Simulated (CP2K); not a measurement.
**Core excitations of oxygen difluoride**

Wanted: line positions and strengths at the O K and F K edges of oxygen difluoride.

Method: linear-response TDDFT with core-valence separation, all-electron GAPW, in CP2K 2026.2.

## Step 1: Starting point

Bond lengths: F1–O2 1.416 Å, O2–F3 1.417 Å. Angles: F1–O2–F3 110.4°.

## Step 2: Relaxing the start structure

The start structure is a rough guess, built from the bonding pattern.

Input file run.inp:

```
&GLOBAL
  PROJECT mol
  RUN_TYPE GEO_OPT
  PRINT_LEVEL LOW
  PREFERRED_DIAG_LIBRARY SCALAPACK
&END GLOBAL
&MOTION
  &GEO_OPT
    OPTIMIZER BFGS
    MAX_ITER 60
    MAX_FORCE 6.0E-4
    MAX_DR 6.0E-3
    RMS_DR 3.0E-3
  &END GEO_OPT
&END MOTION
&FORCE_EVAL
  &DFT
    BASIS_SET_FILE_NAME BASIS_MOLOPT_UZH
    POTENTIAL_FILE_NAME POTENTIAL_UZH
    CHARGE 0
    &MGRID
      CUTOFF 320
      REL_CUTOFF 40
    &END MGRID
    &SCF
      EPS_SCF 1.0E-6
      MAX_SCF 60
    &END SCF
    &XC
      &XC_FUNCTIONAL PBE
      &END XC_FUNCTIONAL
    &END XC
  &END DFT
  &SUBSYS
    &CELL
      ABC 10 10 10
      PERIODIC XYZ
    &END CELL
    &TOPOLOGY
      &CENTER_COORDINATES
      &END CENTER_COORDINATES
    &END TOPOLOGY
    &COORD
      F    -1.162700   -0.271400    0.000000
      O    -0.000900    0.538900    0.000000
      F     1.163600   -0.267600    0.000000
    &END COORD
    &KIND F
      BASIS_SET TZV2P-MOLOPT-PBE-GTH-q7
      POTENTIAL GTH-PBE-q7
    &END KIND
    &KIND O
      BASIS_SET TZV2P-MOLOPT-PBE-GTH-q6
      POTENTIAL GTH-PBE-q6
    &END KIND
  &END SUBSYS
&END FORCE_EVAL
```

Run with:

```sh
$ OMP_NUM_THREADS=2 cp2k.psmp -i run.inp -o run.out
```

Numbers of over 12 decimals in the logs are rounded to 6 here.

The log of the run:

```text
 [... set-up and first SCF ...]
    14 DIIS/Diag.  0.67E-06    0.5     0.00000036       -64.2854796741 -6.86E-12
  *** SCF run converged in    14 steps ***
  Electronic density on regular grids:        -19.9999998821        0.0000001179
  Core density on regular grids:               19.9999999997       -0.0000000003
  Total charge density on r-space grids:        0.0000001176
  Total charge density g-space grids:           0.0000001176
  Overlap energy of the core charge distribution:               1e-14
[...]
Total charge density on r-space grids:        0.0000077420
  Total charge density g-space grids:           0.0000077420
  Overlap energy of the core charge distribution:               0.000000
  Self energy of the core charge distribution:               -170.248226
  Core Hamiltonian energy:                                     47.366704
  Hartree energy:                                              71.161985
  Exchange-correlation energy:                                -12.568182
  Total energy:                                               -64.287718
 ENERGY| Total FORCE_EVAL ( QS ) energy [hartree]            -64.287718
```

Wall time 67 s (2 threads of Arm Neoverse N1, shared host); peak memory 0.59 GiB; 2.1 min of CPU time.

The optimisation converged. Bond lengths (Å): F1–O2 1.428, O2–F3 1.428.

## Step 3: O K edge, PBEh(45%), aug-cc-pVTZ

One atom of each bonding pattern is excited: O2 (bonded to 2 F).

Input file run.inp:

```
&GLOBAL
  PROJECT mol
  RUN_TYPE ENERGY
  PRINT_LEVEL LOW
  PREFERRED_DIAG_LIBRARY SCALAPACK
&END GLOBAL
&FORCE_EVAL
  &DFT
    BASIS_SET_FILE_NAME EMSL_BASIS_SETS
    POTENTIAL_FILE_NAME POTENTIAL
    AUTO_BASIS RI_XAS MEDIUM
    CHARGE 0
    &MGRID
      CUTOFF 300
      REL_CUTOFF 50
      NGRIDS 5
    &END MGRID
    &QS
      METHOD GAPW
    &END QS
    &POISSON
      PERIODIC NONE
      PSOLVER WAVELET
    &END POISSON
    &SCF
      SCF_GUESS ATOMIC
      EPS_SCF 1.0E-07
      MAX_SCF 60
    &END SCF
    &XC
      &XC_FUNCTIONAL
        &HYB_GGA_XC_PBEH
          _BETA 0.45
        &END HYB_GGA_XC_PBEH
      &END XC_FUNCTIONAL
      &HF
        FRACTION 0.45
        &MEMORY
          MAX_MEMORY 3600
        &END MEMORY
      &END HF
    &END XC
    &XAS_TDP
      &DONOR_STATES
        DEFINE_EXCITED BY_INDEX
        ATOM_LIST 2
        STATE_TYPES 1s
        N_SEARCH 3
        LOCALIZE
      &END DONOR_STATES
      TAMM_DANCOFF T
      N_EXCITED 30
      GRID O 150 200
      &KERNEL
        RI_REGION 3
        &XC_FUNCTIONAL
          &HYB_GGA_XC_PBEH
            _BETA 0.45
          &END HYB_GGA_XC_PBEH
        &END XC_FUNCTIONAL
        &EXACT_EXCHANGE
          FRACTION 0.45
        &END EXACT_EXCHANGE
      &END KERNEL
    &END XAS_TDP
    &LOCALIZE
    &END LOCALIZE
  &END DFT
  &SUBSYS
    &CELL
      ABC 11 11 11
      PERIODIC NONE
    &END CELL
    &TOPOLOGY
      &CENTER_COORDINATES
      &END CENTER_COORDINATES
    &END TOPOLOGY
    &COORD
      F    -1.116570   -0.296833   -0.000000
      O    -0.000003    0.593660    0.000000
      F     1.116573   -0.296827    0.000000
    &END COORD
    &KIND F
      BASIS_SET aug-cc-pVTZ
      POTENTIAL ALL
    &END KIND
    &KIND O
      BASIS_SET aug-cc-pVTZ
      POTENTIAL ALL
    &END KIND
  &END SUBSYS
&END FORCE_EVAL
```

The log of the run:

```text
[banner, memory and clock lines left out]
 [... set-up lines ...]
 [... banner ...]
 TOTAL NUMBERS AND MAXIMUM NUMBERS
  Total number of            - Atomic kinds:                                   2
                             - Atoms:                                          3
                             - Shell sets:                                    39
                             - Shells:                                        42
                             - Primitive Cartesian functions:                 66
                             - Cartesian basis functions:                    165
                             - Spherical basis functions:                    138
  Maximum angular momentum of the orbital basis functions:                     3
 SCF PARAMETERS         Density guess:                                    ATOMIC
                        max_scf:                                              60
                        max_scf_history:                                       0
                        max_diis:                                              4
                        eps_scf:                                        1.00E-07
                        eps_scf_history:                                0.00E+00
                        eps_diis:                                       1.00E-01
                        eps_eigval:                                     1.00E-05
                        level_shift [a.u.]:                             0.000000
                        Mixing method:                           DIRECT_P_MIXING
                        No outer SCF
 Extrapolation method: initial_guess
 Number of electrons:                                                         26
 Number of occupied orbitals:                                                 13
 Number of molecular orbitals:                                                13
 Number of orbital functions:                                                138
 Number of independent orbital functions:                                    138
 SCF WAVEFUNCTION OPTIMIZATION
  Step     Update method      Time    Convergence         Total energy    Change
     1 P_Mix/Diag. 0.40E+00   10.1     0.17907389      -274.5620564500 -2.75E+02
     2 P_Mix/Diag. 0.40E+00    2.0     0.13817803      -274.4706501446  9.14E-02
     3 P_Mix/Diag. 0.40E+00    2.0     0.08159808      -274.4534868577  1.72E-02
     4 DIIS/Diag.  0.14E-01    2.0     0.05010124      -274.4572821751 -3.80E-03
     5 DIIS/Diag.  0.46E-01    2.0     0.00978962      -274.4828743427 -2.56E-02
     6 DIIS/Diag.  0.74E-01    2.0     0.00809316      -274.4804775625  2.40E-03
     7 DIIS/Diag.  0.51E-01    2.0     0.01811074      -274.4826293404 -2.15E-03
     8 DIIS/Diag.  0.32E-02    2.0     0.00063083      -274.4844399530 -1.81E-03
     9 DIIS/Diag.  0.10E-02    2.0     0.00011468      -274.4844470371 -7.08E-06
    10 DIIS/Diag.  0.21E-03    2.0     0.00005456      -274.4844478892 -8.52E-07
    11 DIIS/Diag.  0.76E-04    2.0     0.00001340      -274.4844479079 -1.88E-08
    12 DIIS/Diag.  0.23E-04    2.0     0.00000324      -274.4844479115 -3.63E-09
    13 DIIS/Diag.  0.28E-05    2.0     0.00000096      -274.4844479118 -2.38E-10
    14 DIIS/Diag.  0.66E-06    2.0     0.00000021      -274.4844479118 -1.06E-11
    15 DIIS/Diag.  0.45E-06    2.0     0.00000017      -274.4844479118 -5.68E-13
    16 DIIS/Diag.  0.22E-06    2.0     0.00000002      -274.4844479118 -6.25E-13
  *** SCF run converged in    16 steps ***
  Electronic density on regular grids:        -19.6588310446        6.3411689554
  Core density on regular grids:               26.0000000000        0.0000000000
  Hard and soft densities (Lebedev):          -41.7584566504      -35.4172877362
  Total Rho_soft + Rho1_hard - Rho1_soft      -25.9999999588
  Total charge density (r-space):               0.0000000412
  Total Rho_soft + Rho0_soft (g-space):        -0.0000001942
  Overlap energy of the core charge distribution:               2e-14
  Self energy of the core charge distribution:               -282.036900
  Core Hamiltonian energy:                                    -16.588351
  Hartree energy:                                              41.688558
  Exchange-correlation energy:                                 -7.020785
  Hartree-Fock Exchange energy:                               -12.610760
  GAPW| Exc from hard and soft atomic rho1:                    -9.331451
  GAPW| local Eh = 1 center integrals:                         11.415240
  Total energy:                                              -274.484448
  !===========================================================================!
  !                              XAS TDP                                      !
  !    Starting TDDFPT driven X-rays absorption spectroscopy calculations     !
  !===========================================================================!
  # Create and initialize the XAS_TDP environment
 LOCALIZE| The spread relative to a set of orbitals is computed
 LOCALIZE| Orbitals to be localized: Those with index between          1 and        3
 LOCALIZE| Spread defined by the Berry phase operator
 LOCALIZE| Optimal unitary transformation generated by Jacobi algorithm
  XAS_TDP| Reference calculation: Restricted Closed-Shell Kohn-Sham
  XAS_TDP| Tamm-Dancoff Approximation (TDA): On
  XAS_TDP| Transition Dipole Representation: VELOCITY
  XAS_TDP| EPS_PGF_XAS: 1.0E-05 (= EPS_PGF_ORB)
  XAS_TDP| EPS_FILTER: 1.0E-10
  XAS_TDP| Radial Grid(s) Info: Kind,  na,  nr
                                   O, 150, 200
  XAS_TDP| RI Region's Radius:  3.00 Ang
  XAS_TDP| XC Kernel Functional(s) used for the kernel:
 [... set-up lines ...]
  XAS_TDP| Exact Exchange Kernel: Yes
  EXACT_EXCHANGE| Scale: 0.450
  EXACT_EXCHANGE| Potential : Coulomb
  EXACT_EXCHANGE| EPS_SCREENING: 1.0E-08
  XAS_TDP| Overlap matrix occupation:  1.00
  # Localizing core orbitals for better identification
    Spread Functional     sum_in -w_i ln(|z_in|^2)    sum_in w_i(1-|z_in|^2)
                          sum_in w_i(1-|z_in|^2)/n
    Initial Spread (Berry) :                 9.6679404303        7.8542056734
                                             2.6180685578
    Localization by iterative Jacobi rotation
    Localization  for spin   1 converged in      1 iterations
    Spread Functional     sum_in -w_i ln(|z_in|^2)    sum_in w_i(1-|z_in|^2)
                          sum_in w_i(1-|z_in|^2)/n
    Total Spread (Berry) :                   0.1371356666        0.1370388800
                                             0.0456796267
  # Diagonalize localized MOs wrt the KS matrix in the subspace of each excited
    atom for better donor state identification.
  # Assign the relevant subset of the    3  lowest energy MOs to excited atoms
                    Associated    Associated        Distance to   MO spread (Ang^2)
  Spin  MO index    atom index     atom kind    MO center (Ang)   -w_i ln(|z_ij|^2)
     1         3             2             O          1.871E-04           1.497E-02
  # Integrating the xc kernel on the atomic grids ...
      Excited atom, natoms in RI_REGION:
                 2                    3
  # Computing the RI 3-center Coulomb integrals ...
  # Computing the RI 3-center Exchange integrals for batch    1(/   1) of 1 atoms of kind: O
  # Start of calculations for donor state of type 1s for atom   2 of kind O
    The following localized MO(s) have been associated with the donor state(s)
    based on the overlap with the components of a minimal STO basis:
                                             Spin   MO index     overlap(sum)
                                                1          3          0.99826
    The next best overlap for spin 1 is 0.00000 for MO with index    1
    Mulliken population analysis retricted to the associated MO(s) yields:
                                                  Spin  MO index     charge
                                                     1         3      0.999
    Calculations done:
    First singlet XAS excitation energy (eV):                528.725818
  !===========================================================================!
  !     End of TDDFPT driven X-rays absorption spectroscopy calculations      !
  !===========================================================================!
 ENERGY| Total FORCE_EVAL ( QS ) energy [hartree]           -274.484448
```

The job ended after 50 s (2 threads; peak memory 1.4 GiB).

138 basis functions. The leading line of an atom is its first one with 35 % of the strongest within 2.5 eV of its lowest line over the strength cut. The first lines with a strength over 0.0015, states within 0.01 eV together:

```csv
atom,energy (eV),states,"strength, one atom"
O2 (bonded to 2 F),528.73,1,0.0905
,528.74,1,0.0704
,538.53,1,0.0030
,539.55,1,0.0020
,539.59,1,0.0023
,539.64,1,0.0070
,546.42,1,0.0026
```

On this uncorrected scale the thresholds (GW2X ionisation energy less its shift, from the run below) lie at O2 539.4 eV; lines above them are discretised continuum.

Broadened with Gaussians of full width 0.5 eV, alike atoms added (oscillator strength per eV; rows of zeros left out):

```csv
E (eV),sum
528.00,0.001
528.25,0.023
528.50,0.165
528.75,0.299
529.00,0.138
529.25,0.016
538.25,0.002
538.50,0.005
538.75,0.003
539.00,0.001
539.25,0.005
539.50,0.018
539.75,0.017
540.00,0.004
541.75,0.001
542.00,0.001
542.25,0.002
542.50,0.001
```

## Step 4: GW2X correction, O K edge

Changed: GW2X switched on. The orbitals of the earlier run with this functional and basis are copied in, so most of the SCF is skipped.

Edit run.inp of step 3 so:

```diff
@@ -25,3 +25,3 @@
     &SCF
-      SCF_GUESS ATOMIC
+      SCF_GUESS RESTART
       EPS_SCF 1.0E-07
@@ -64,2 +64,4 @@
       &END KERNEL
+      &GW2X
+      &END GW2X
     &END XAS_TDP
```

The log of the run:

```text
 [... SCF ...]
 Total energy:                                              -274.484448
 [...]
  # Start of calculations for donor state of type 1s for atom   2 of kind O
    The following localized MO(s) have been associated with the donor state(s)
    based on the overlap with the components of a minimal STO basis:
                                             Spin   MO index     overlap(sum)
                                                1          3          0.99826
    The next best overlap for spin 1 is 0.00000 for MO with index    1
    Mulliken population analysis retricted to the associated MO(s) yields:
                                                  Spin  MO index     charge
                                                     1         3      0.999
    - GW2X correction for donor MO with spin  1 and MO index    3:
                             iteration                convergence (eV)
                                     1                       17.637311
                                     2                        4.451030
                                     3                        0.101675
                                     4                        0.000044
      Final GW2X shift for this donor MO (eV):   4.338818
    Calculations done:
    First singlet XAS excitation energy (eV):                533.064639
    Ionization potentials for XPS (GW2X):                    543.760892
  !===========================================================================!
  !     End of TDDFPT driven X-rays absorption spectroscopy calculations      !
  !===========================================================================!
 ENERGY| Total FORCE_EVAL ( QS ) energy [hartree]           -273.545363
```

Run time: 22 s. Hardware: 2 threads; peak memory 1.4 GiB; 37 s of CPU time.

The closing ENERGY line (-273.545 Ha) differs from the SCF total energy (-274.484 Ha); it is printed after the GW2X step and isn't used here.

Against PBEh(45%) in aug-cc-pVTZ, the leading line moves by +4.34 eV, to 533.07 eV.

```csv
atom,GW2X shift (eV),core ionisation energy (eV),leading line (eV),term value (eV)
O2,4.34,543.76,533.07,10.69
```

## Step 5: F K edge, PBEh(45%), aug-cc-pVTZ

One atom of each bonding pattern is excited: F1 (bonded to O), counted 2 times.

Edit run.inp of step 4 so:

```diff
@@ -45,3 +45,3 @@
         DEFINE_EXCITED BY_INDEX
-        ATOM_LIST 2
+        ATOM_LIST 1
         STATE_TYPES 1s
@@ -52,3 +52,3 @@
       N_EXCITED 30
-      GRID O 150 200
+      GRID F 150 200
       &KERNEL
@@ -64,4 +64,2 @@
       &END KERNEL
-      &GW2X
-      &END GW2X
     &END XAS_TDP
```

The log of the run:

```text
 [... SCF ...]
 Total energy:                                              -274.484448
 [...]
  # Start of calculations for donor state of type 1s for atom   1 of kind F
    The following localized MO(s) have been associated with the donor state(s)
    based on the overlap with the components of a minimal STO basis:
                                             Spin   MO index     overlap(sum)
                                                1          1          0.99932
    The next best overlap for spin 1 is 0.00000 for MO with index    1
    Mulliken population analysis retricted to the associated MO(s) yields:
                                                  Spin  MO index     charge
                                                     1         1      1.000
    Calculations done:
    First singlet XAS excitation energy (eV):                677.495682
  !===========================================================================!
  !     End of TDDFPT driven X-rays absorption spectroscopy calculations      !
  !===========================================================================!
 ENERGY| Total FORCE_EVAL ( QS ) energy [hartree]           -274.484448
```

Wall time 20 s (2 threads); peak memory 1.4 GiB.

138 basis functions. The leading line of an atom is its first one with 35 % of the strongest within 2.5 eV of its lowest line over the strength cut. The first lines with a strength over 0.0015, states within 0.01 eV together:

```csv
atom,energy (eV),states,"strength, one atom"
"F1 (bonded to O), 2 alike",677.50,1,0.0638
,682.78,1,0.0052
,686.90,1,0.0023
,688.23,1,0.0034
,688.40,1,0.0060
,690.12,1,0.0034
,690.32,1,0.0042
```

On this uncorrected scale the thresholds (GW2X ionisation energy less its shift, from the run below) lie at F1 688.0 eV; lines above them are discretised continuum.

Broadened with Gaussians of full width 0.5 eV, alike atoms added (oscillator strength per eV; rows of zeros left out):

```csv
E (eV),sum
676.75,0.001
677.00,0.016
677.25,0.123
677.50,0.240
677.75,0.117
678.00,0.014
682.25,0.001
682.50,0.008
682.75,0.019
683.00,0.012
683.25,0.002
686.50,0.002
686.75,0.007
687.00,0.008
687.25,0.002
687.75,0.001
688.00,0.011
688.25,0.032
688.50,0.030
688.75,0.009
689.00,0.001
689.75,0.003
690.00,0.019
690.25,0.035
690.50,0.022
690.75,0.004
691.00,0.001
691.25,0.001
```

## Step 6: GW2X correction, F K edge

Changed: GW2X switched on. The orbitals of the earlier run with this functional and basis are copied in, so most of the SCF is skipped.

Edit run.inp of step 5 so:

```diff
@@ -64,2 +64,4 @@
       &END KERNEL
+      &GW2X
+      &END GW2X
     &END XAS_TDP
```

The log of the run:

```text
 [... SCF ...]
 Total energy:                                              -274.484448
 [...]
  # Start of calculations for donor state of type 1s for atom   1 of kind F
    The following localized MO(s) have been associated with the donor state(s)
    based on the overlap with the components of a minimal STO basis:
                                             Spin   MO index     overlap(sum)
                                                1          1          0.99932
[...]
4                        0.000098
      Final GW2X shift for this donor MO (eV):   4.072341
    Calculations done:
    First singlet XAS excitation energy (eV):                681.568023
    Ionization potentials for XPS (GW2X):                    692.031803
  !===========================================================================!
  !     End of TDDFPT driven X-rays absorption spectroscopy calculations      !
  !===========================================================================!
 ENERGY| Total FORCE_EVAL ( QS ) energy [hartree]           -273.545363
```

The job ended after 22 s (2 threads; peak memory 1.4 GiB; 36 s of CPU time).

The closing ENERGY line (-273.545 Ha) differs from the SCF total energy (-274.484 Ha); it is printed after the GW2X step and isn't used here.

Against PBEh(45%) in aug-cc-pVTZ, the leading line moves by +4.07 eV, to 681.57 eV.

```csv
atom,GW2X shift (eV),core ionisation energy (eV),leading line (eV),term value (eV)
F1,4.07,692.03,681.57,10.46
```

[end of part 1 of 2]

[Banner, clock and machine lines of the logs are left out without a mark of their own.]

[Logs are printed without paths, hosts, clocks, repeated set-up lines and the standing remarks that a program may print on its own settings, such as how far it seeks lower states.]

[Hosts, paths, dates, database ids (printed as entryN), source tags and the programs' standing remarks are cut or masked in the printed files.]
